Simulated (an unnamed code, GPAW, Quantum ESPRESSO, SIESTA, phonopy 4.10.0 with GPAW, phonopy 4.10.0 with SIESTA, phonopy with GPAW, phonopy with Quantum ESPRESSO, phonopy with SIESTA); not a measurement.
# Si3Ru (Pm-3m): frozen phonons in the unit cell, part 2 of 3

Is this structure of Si3Ru (Pm-3m) stable at the zone centre, and do the programs agree?

Quantum ESPRESSO 7.5; DFT LDA, scalar-relativistic, plane waves, JTH PAW pseudopotentials (first level; the others are named where they enter).

So far, highest optical zone-centre mode (no LO-TO term) (cm⁻¹): step 5 (from forces to phonons, Quantum ESPRESSO LDA (own cell)) 292.

The structure was built from a prototype and need not be the compound's stable phase.

## 7. Forces on displaced atoms, GPAW LDA (own cell)

Level of this step: DFT LDA, scalar-relativistic, plane waves, GPAW PAW setups (GPAW).

The input, forces.py:

```python
import os
import numpy as np
from ase.io import read, write
from gpaw import GPAW, PW, FermiDirac
from glob import glob
from ase.parallel import parprint, world

def calculator(label):
    return GPAW(mode=PW(600), xc='LDA', kpts={'size': (12, 12, 12), 'gamma': True}, occupations=FermiDirac(0.1),
                convergence={'forces': 1e-4, 'density': 1e-7}, maxiter=200, txt=label + '.txt')

forces = []
for name in sorted(glob('POSCAR-*')):
    atoms = read(name, format='vasp')
    atoms.calc = calculator(name.replace('POSCAR', 'disp'))
    forces.append(atoms.get_forces())
    parprint(name, 'energy', round(atoms.get_potential_energy(), 6), 'eV  largest force', round(float(abs(forces[-1]).max()), 5), 'eV/A', flush=True)
if world.rank == 0:
    np.save('forces.npy', np.array(forces))
```

The input, POSCAR:

```
Ru Si
 1.0000000000000000
     3.7325818999999978    0.0000000000000000    0.0000000000000000
     0.0000000000000000    3.7325818999999978    0.0000000000000000
     0.0000000000000000    0.0000000000000000    3.7325818999999978
 Ru  Si 
   1   3
Direct
  0.0000000000000000  0.0000000000000000  0.0000000000000000
  0.0000000000000000  0.5000000000000000  0.5000000000000000
  0.5000000000000000  0.0000000000000000  0.5000000000000000
  0.5000000000000000  0.5000000000000000  0.0000000000000000
```

The input, displace.py:

```python
import phonopy
from phonopy.interface.calculator import read_crystal_structure, write_supercells_with_displacements

cell, info = read_crystal_structure('POSCAR', interface_mode='vasp')
ph = phonopy.Phonopy(cell, supercell_matrix=[1, 1, 1], primitive_matrix='P')
ph.generate_displacements(distance=0.02)
write_supercells_with_displacements('vasp', ph.supercell, ph.supercells_with_displacements)
ph.save('phonopy_disp.yaml')
print(len(ph.supercells_with_displacements), 'displaced supercells of', len(ph.supercell), 'atoms')
```

On the command line:

```bash
> python displace.py
> mpirun -n 2 gpaw python forces.py
```

The program printed:

```text
POSCAR-001 energy -27.936385 eV  largest force 0.07839 eV/A
POSCAR-002 energy -27.935423 eV  largest force 0.05544 eV/A
```

Worked out from the results:

| Item | Value |
| --- | --- |
| net force left over, by displaced cell | 0, 0 eV/Å |

The largest force components lie between 0.055 and 0.078 eV/Å.

## 8. Force constants by phonopy, GPAW LDA (own cell)

The input, phonons.py:

```python
import numpy as np
import phonopy

ph = phonopy.load('phonopy_disp.yaml', produce_fc=False, is_nac=False)
f = np.load('forces.npy')
ph.forces = f - f.mean(axis=1, keepdims=True)
ph.produce_force_constants()
ph.symmetrize_force_constants()
ph.run_qpoints([[0, 0, 0]])
print('THz', np.round(ph.qpoints.frequencies[0], 3))
ph.set_irreps([0, 0, 0], degeneracy_tolerance=0.05)
ph.show_irreps()
```

On the command line:

```bash
> python phonons.py
```

The program printed:

```text
THz [-4.304 -4.304 -4.304 -0.    -0.    -0.     4.087  4.087  4.087  8.769
  8.769  8.769]

-------------------------------
  Irreducible representations
-------------------------------
q-point: [0. 0. 0.]
Point group: m-3m
Point group at q-point: m-3m

Original rotation matrices:

     1         2         3         4         5         6
 --------  --------  --------  --------  --------  --------
  1  0  0  -1  0  0   0 -1  0   0  1  0  -1  0  0   1  0  0
  0  1  0   0 -1  0   1  0  0  -1  0  0   0 -1  0   0  1  0
  0  0  1   0  0 -1   0  0  1   0  0 -1   0  0  1   0  0 -1

     7         8         9        10        11        12
 --------  --------  --------  --------  --------  --------
  0  1  0   0 -1  0   1  0  0  -1  0  0   0 -1  0   0  1  0
 -1  0  0   1  0  0   0 -1  0   0  1  0  -1  0  0   1  0  0
  0  0  1   0  0 -1   0  0 -1   0  0  1   0  0 -1   0  0  1

    13        14        15        16        17        18
 --------  --------  --------  --------  --------  --------
 -1  0  0   1  0  0   0  1  0   0 -1  0   0  0  1   0  0 -1
  0  1  0   0 -1  0   1  0  0  -1  0  0   1  0  0  -1  0  0
  0  0 -1   0  0  1   0  0 -1   0  0  1   0  1  0   0 -1  0

    19        20        21        22        23        24
 --------  --------  --------  --------  --------  --------
  0  0  1   0  0 -1   0  0  1   0  0 -1   0  0  1   0  0 -1
  0 -1  0   0  1  0  -1  0  0   1  0  0   0  1  0   0 -1  0
  1  0  0  -1  0  0   0 -1  0   0  1  0  -1  0  0   1  0  0

    25        26        27        28        29        30
 --------  --------  --------  --------  --------  --------
  0  0 -1   0  0  1   0  0 -1   0  0  1   0  0 -1   0  0  1
  1  0  0  -1  0  0   0 -1  0   0  1  0  -1  0  0   1  0  0
  0 -1  0   0  1  0  -1  0  0   1  0  0   0  1  0   0 -1  0

    31        32        33        34        35        36
 --------  --------  --------  --------  --------  --------
  0  0 -1   0  0  1   0  1  0   0 -1  0   1  0  0  -1  0  0
[...]
37        38        39        40        41        42
 --------  --------  --------  --------  --------  --------
[...]
43        44        45        46        47        48
 --------  --------  --------  --------  --------  --------
[...]
Transformation matrix:

 1.000  0.000  0.000
 0.000  1.000  0.000
 0.000  0.000  1.000

Rotation matrices after transformation matrix:

     E         i        C4        S4       C4^2       sgh
 --------  --------  --------  --------  --------  --------
[...]
C4        S4       C4^2       sgh       C2        sgd
 --------  --------  --------  --------  --------  --------
[...]
C4^2       sgh       C2        sgd       C3        S6
 --------  --------  --------  --------  --------  --------
[...]
C2        sgd       C3        S6        C4        S4
 --------  --------  --------  --------  --------  --------
[...]
C3        S6        C2        sgd       C3        S6
 --------  --------  --------  --------  --------  --------
[...]
C4        S4        C3        S6        C4        S4
 --------  --------  --------  --------  --------  --------
[...]
0  1  0   0 -1  0   0  0  1   0  0 -1   0  0  1   0  0 -1
  1  0  0  -1  0  0   1  0  0  -1  0  0   0 -1  0   0  1  0

    C3        S6        C2        sgd       C3        S6
 --------  --------  --------  --------  --------  --------
  0 -1  0   0  1  0  -1  0  0   1  0  0   0 -1  0   0  1  0
  0  0  1   0  0 -1   0  0  1   0  0 -1   0  0 -1   0  0  1
 -1  0  0   1  0  0   0  1  0   0 -1  0   1  0  0  -1  0  0

    C2        sgd       C3        S6        C4        S4
 --------  --------  --------  --------  --------  --------
 -1  0  0   1  0  0   0  1  0   0 -1  0   1  0  0  -1  0  0
  0  0 -1   0  0  1   0  0 -1   0  0  1   0  0 -1   0  0  1
  0 -1  0   0  1  0  -1  0  0   1  0  0   0  1  0   0 -1  0

Character table:

  1 (  -4.304): T1u
    ( 3,   0.0) ( 3, 180.0) ( 1,   0.0) ( 1, 180.0) ( 1, 180.0) ( 1,   0.0)
    ( 1,   0.0) ( 1, 180.0) ( 1, 180.0) ( 1,   0.0) ( 1, 180.0) ( 1,   0.0)
    ( 1, 180.0) ( 1,   0.0) ( 1, 180.0) ( 1,   0.0) ( 0,   0.0) ( 0,   0.0)
    ( 1, 180.0) ( 1,   0.0) ( 0,   0.0) ( 0,   0.0) ( 1,   0.0) ( 1, 180.0)
    ( 0,   0.0) ( 0,   0.0) ( 1, 180.0) ( 1,   0.0) ( 0,   0.0) ( 0,   0.0)
    ( 1,   0.0) ( 1, 180.0) ( 0,   0.0) ( 0,   0.0) ( 1,   0.0) ( 1, 180.0)
    ( 0,   0.0) ( 0,   0.0) ( 1, 180.0) ( 1,   0.0) ( 0,   0.0) ( 0,   0.0)
    ( 1, 180.0) ( 1,   0.0) ( 0,   0.0) ( 0,   0.0) ( 1,   0.0) ( 1, 180.0)

  4 (  -0.000): T1u
    ( 3,   0.0) ( 3, 180.0) ( 1,   0.0) ( 1, 180.0) ( 1, 180.0) ( 1,   0.0)
    ( 1,   0.0) ( 1, 180.0) ( 1, 180.0) ( 1,   0.0) ( 1, 180.0) ( 1,   0.0)
    ( 1, 180.0) ( 1,   0.0) ( 1, 180.0) ( 1,   0.0) ( 0,   0.0) ( 0,   0.0)
    ( 1, 180.0) ( 1,   0.0) ( 0,   0.0) ( 0,   0.0) ( 1,   0.0) ( 1, 180.0)
    ( 0,   0.0) ( 0,   0.0) ( 1, 180.0) ( 1,   0.0) ( 0,   0.0) ( 0,   0.0)
    ( 1,   0.0) ( 1, 180.0) ( 0,   0.0) ( 0,   0.0) ( 1,   0.0) ( 1, 180.0)
    ( 0,   0.0) ( 0,   0.0) ( 1, 180.0) ( 1,   0.0) ( 0,   0.0) ( 0,   0.0)
    ( 1, 180.0) ( 1,   0.0) ( 0,   0.0) ( 0,   0.0) ( 1,   0.0) ( 1, 180.0)

  7 (   4.087): T2u
[...]
10 (   8.769): T1u
    ( 3,   0.0) ( 3, 180.0) ( 1,   0.0) ( 1, 180.0) ( 1, 180.0) ( 1,   0.0)
    ( 1,   0.0) ( 1, 180.0) ( 1, 180.0) ( 1,   0.0) ( 1, 180.0) ( 1,   0.0)
    ( 1, 180.0) ( 1,   0.0) ( 1, 180.0) ( 1,   0.0) ( 0,   0.0) ( 0,   0.0)
    ( 1, 180.0) ( 1,   0.0) ( 0,   0.0) ( 0,   0.0) ( 1,   0.0) ( 1, 180.0)
    ( 0,   0.0) ( 0,   0.0) ( 1, 180.0) ( 1,   0.0) ( 0,   0.0) ( 0,   0.0)
    ( 1,   0.0) ( 1, 180.0) ( 0,   0.0) ( 0,   0.0) ( 1,   0.0) ( 1, 180.0)
    ( 0,   0.0) ( 0,   0.0) ( 1, 180.0) ( 1,   0.0) ( 0,   0.0) ( 0,   0.0)
    ( 1, 180.0) ( 1,   0.0) ( 0,   0.0) ( 0,   0.0) ( 1,   0.0) ( 1, 180.0)
```

Worked out from the results:

| Property | Result |
| --- | --- |
| highest optical zone-centre mode (no LO-TO term) | 292.5 cm⁻¹ |
| lowest optical zone-centre mode | -143.6 cm⁻¹ |

No LO-TO term; unit eigenvectors of the mass-weighted matrix. Modes at Γ, with each element's share of the kinetic energy (negative means imaginary):

```
mode  frequency (cm⁻¹)  symmetry  Ru %  Si %
   1            -143.6       T1u    41    59
   2            -143.6       T1u    41    59
   3            -143.6       T1u    41    59
   4               0.0       T1u    55    45
   5               0.0       T1u    55    45
   6               0.0       T1u    55    45
   7             136.3       T2u     0   100
   8             136.3       T2u     0   100
   9             136.3       T2u     0   100
  10             292.5       T1u     4    96
  11             292.5       T1u     4    96
  12             292.5       T1u     4    96
```

The highest optical mode goes from 291.7 cm⁻¹ in the first level to 292.5 cm⁻¹, in a cell 0.4 % larger.

## 9. The two compared: Quantum ESPRESSO LDA JTH PAW 40 (own cell) and GPAW LDA 600 (own cell)

Both runs label their modes, so like is set beside like.

Worked out from the results:

```yaml
root_mean_square_difference: 1.93 cm⁻¹
largest_difference: 3.21 cm⁻¹
```

Optical modes, paired by symmetry label. Frequencies side by side, by row:

```
q (reciprocal lattice)  mode  Quantum ESPRESSO LDA JTH PAW 40 (own cell) (cm⁻¹)  GPAW LDA 600 (own cell) (cm⁻¹)
                 0 0 0     1                                             -143.2                          -143.6
                 0 0 0     2                                             -143.2                          -143.6
                 0 0 0     3                                             -143.2                          -143.6
                 0 0 0     7                                              139.5                           136.3
                 0 0 0     8                                              139.5                           136.3
                 0 0 0     9                                              139.5                           136.3
                 0 0 0    10                                              291.7                           292.5
                 0 0 0    11                                              291.7                           292.5
                 0 0 0    12                                              291.7                           292.5
```

The largest difference on the solved modes is 3.2 cm⁻¹, 1.1 % of the first level's highest frequency, on a mode that goes from 140 to 136 cm⁻¹.

## 10. Forces on displaced atoms, SIESTA PBEsol DZP

Strictly confined atomic orbitals (DZP) keep the basis small; forces then carry an error of the basis and a ripple from the real-space grid.

This step: DFT PBEsol, numerical atomic orbitals (DZP), PseudoDojo norm-conserving pseudopotentials converted to PSML (SIESTA 5.4.2).

The input, forces.py:

```python
import os
import numpy as np
from ase.io import read, write
from ase.units import Rydberg
from ase.calculators.siesta import Siesta
from ase.calculators.siesta.parameters import Species
from glob import glob

def calculator(label):
    return Siesta(label='siesta', directory=label, command='mpirun -n 2 siesta < PREFIX.fdf > PREFIX.out', xc='PBEsol', basis_set='DZP',
                  energy_shift=0.002 * Rydberg, mesh_cutoff=800 * Rydberg, spin='non-polarized', pseudo_path=os.path.abspath('pseudo'), symlink_pseudos=True,
                  species=[Species(symbol=e, basis_set='DZP', pseudopotential=e + '.psml') for e in ['Ru', 'Si']],
                  fdf_arguments={'kgrid.MonkhorstPack': ['12 0 0 0.0', '0 12 0 0.0', '0 0 12 0.0'], 'SCF.DM.Tolerance': 1e-6, 'MaxSCFIterations': 200, 'SCF.MustConverge': True,
                                 'ElectronicTemperature': '0.1 eV', 'SCF.Mixer.Weight': 0.2, 'SCF.Mixer.History': 8, 'Diag.ParallelOverK': True,
                                 'Grid.CellSampling': ['0.5 0.5 0.0', '0.5 0.0 0.5', '0.0 0.5 0.5']})

forces = []
for name in sorted(glob('POSCAR-*')):
    atoms = read(name, format='vasp')
    atoms.calc = calculator(name.replace('POSCAR', 'disp'))
    forces.append(atoms.get_forces())
    print(name, 'energy', round(atoms.get_potential_energy(), 6), 'eV  largest force', round(float(abs(forces[-1]).max()), 5), 'eV/A', flush=True)
np.save('forces.npy', np.array(forces))
```

The input, POSCAR:

```
Ru Si
 1.0000000000000000
     3.7274740999999976    0.0000000000000000    0.0000000000000000
     0.0000000000000000    3.7274740999999976    0.0000000000000000
     0.0000000000000000    0.0000000000000000    3.7274740999999976
 Ru  Si 
   1   3
Direct
  0.0000000000000000  0.0000000000000000  0.0000000000000000
  0.0000000000000000  0.5000000000000000  0.5000000000000000
  0.5000000000000000  0.0000000000000000  0.5000000000000000
  0.5000000000000000  0.5000000000000000  0.0000000000000000
```

displace.py is that of step 7.

On the command line:

```bash
> python displace.py
> python forces.py
```

The program printed:

```text
POSCAR-001 energy -3093.046969 eV  largest force 0.08413 eV/A
POSCAR-002 energy -3093.04615 eV  largest force 0.06751 eV/A
```

Numbers from this step:

* net force left over, by displaced cell: 7.60e-4, 1.00e-5 eV/Å

The largest force components lie between 0.068 and 0.084 eV/Å.

## 11. From forces to phonons, SIESTA PBEsol DZP

phonons.py is that of step 8.

On the command line:

```bash
> python phonons.py
```

The program printed:

```text
THz [-3.499 -3.499 -3.499 -0.    -0.     0.     5.438  5.438  5.438  9.919
  9.919  9.919]

-------------------------------
  Irreducible representations
-------------------------------
q-point: [0. 0. 0.]
Point group: m-3m
Point group at q-point: m-3m

Original rotation matrices:

     1         2         3         4         5         6
 --------  --------  --------  --------  --------  --------
  1  0  0  -1  0  0   0 -1  0   0  1  0  -1  0  0   1  0  0
  0  1  0   0 -1  0   1  0  0  -1  0  0   0 -1  0   0  1  0
  0  0  1   0  0 -1   0  0  1   0  0 -1   0  0  1   0  0 -1

     7         8         9        10        11        12
 --------  --------  --------  --------  --------  --------
[...]
13        14        15        16        17        18
 --------  --------  --------  --------  --------  --------
[...]
37        38        39        40        41        42
[...]
43        44        45        46        47        48
[...]
Transformation matrix:

 1.000  0.000  0.000
 0.000  1.000  0.000
 0.000  0.000  1.000
[...]
C4^2       sgh       C2        sgd       C3        S6
[...]
C2        sgd       C3        S6        C4        S4
[...]
C3        S6        C2        sgd       C3        S6
[...]
C4        S4        C3        S6        C4        S4
[...]
C3        S6        C2        sgd       C3        S6
 --------  --------  --------  --------  --------  --------
[...]
C2        sgd       C3        S6        C4        S4
 --------  --------  --------  --------  --------  --------
[...]
0  0 -1   0  0  1   0  0 -1   0  0  1   0  0 -1   0  0  1
  0 -1  0   0  1  0  -1  0  0   1  0  0   0  1  0   0 -1  0

Character table:

  1 (  -3.499): T1u
    ( 3,   0.0) ( 3, 180.0) ( 1,   0.0) ( 1, 180.0) ( 1, 180.0) ( 1,   0.0)
    ( 1,   0.0) ( 1, 180.0) ( 1, 180.0) ( 1,   0.0) ( 1, 180.0) ( 1,   0.0)
    ( 1, 180.0) ( 1,   0.0) ( 1, 180.0) ( 1,   0.0) ( 0,   0.0) ( 0,   0.0)
[...]
4 (  -0.000): T1u
[...]
7 (   5.438): T2u
[...]
10 (   9.919): T1u
[...]
( 0,   0.0) ( 0,   0.0) ( 1, 180.0) ( 1,   0.0) ( 0,   0.0) ( 0,   0.0)
    ( 1, 180.0) ( 1,   0.0) ( 0,   0.0) ( 0,   0.0) ( 1,   0.0) ( 1, 180.0)
```

Worked out from the results:

```
highest optical zone-centre mode (no LO-TO term) : 330.9 cm⁻¹
lowest optical zone-centre mode                  : -116.7 cm⁻¹
```

[end of part 2 of 3]

[Host names and launcher messages were left out of these logs when they were recorded.]

[Logs are printed without paths, hosts, clocks, repeated set-up lines and the standing remarks that a program may print on its own settings, such as how far it seeks lower states.]

[Hosts, paths, dates, database ids (printed as entryN), source tags and the programs' standing remarks are cut or masked in the printed files.]
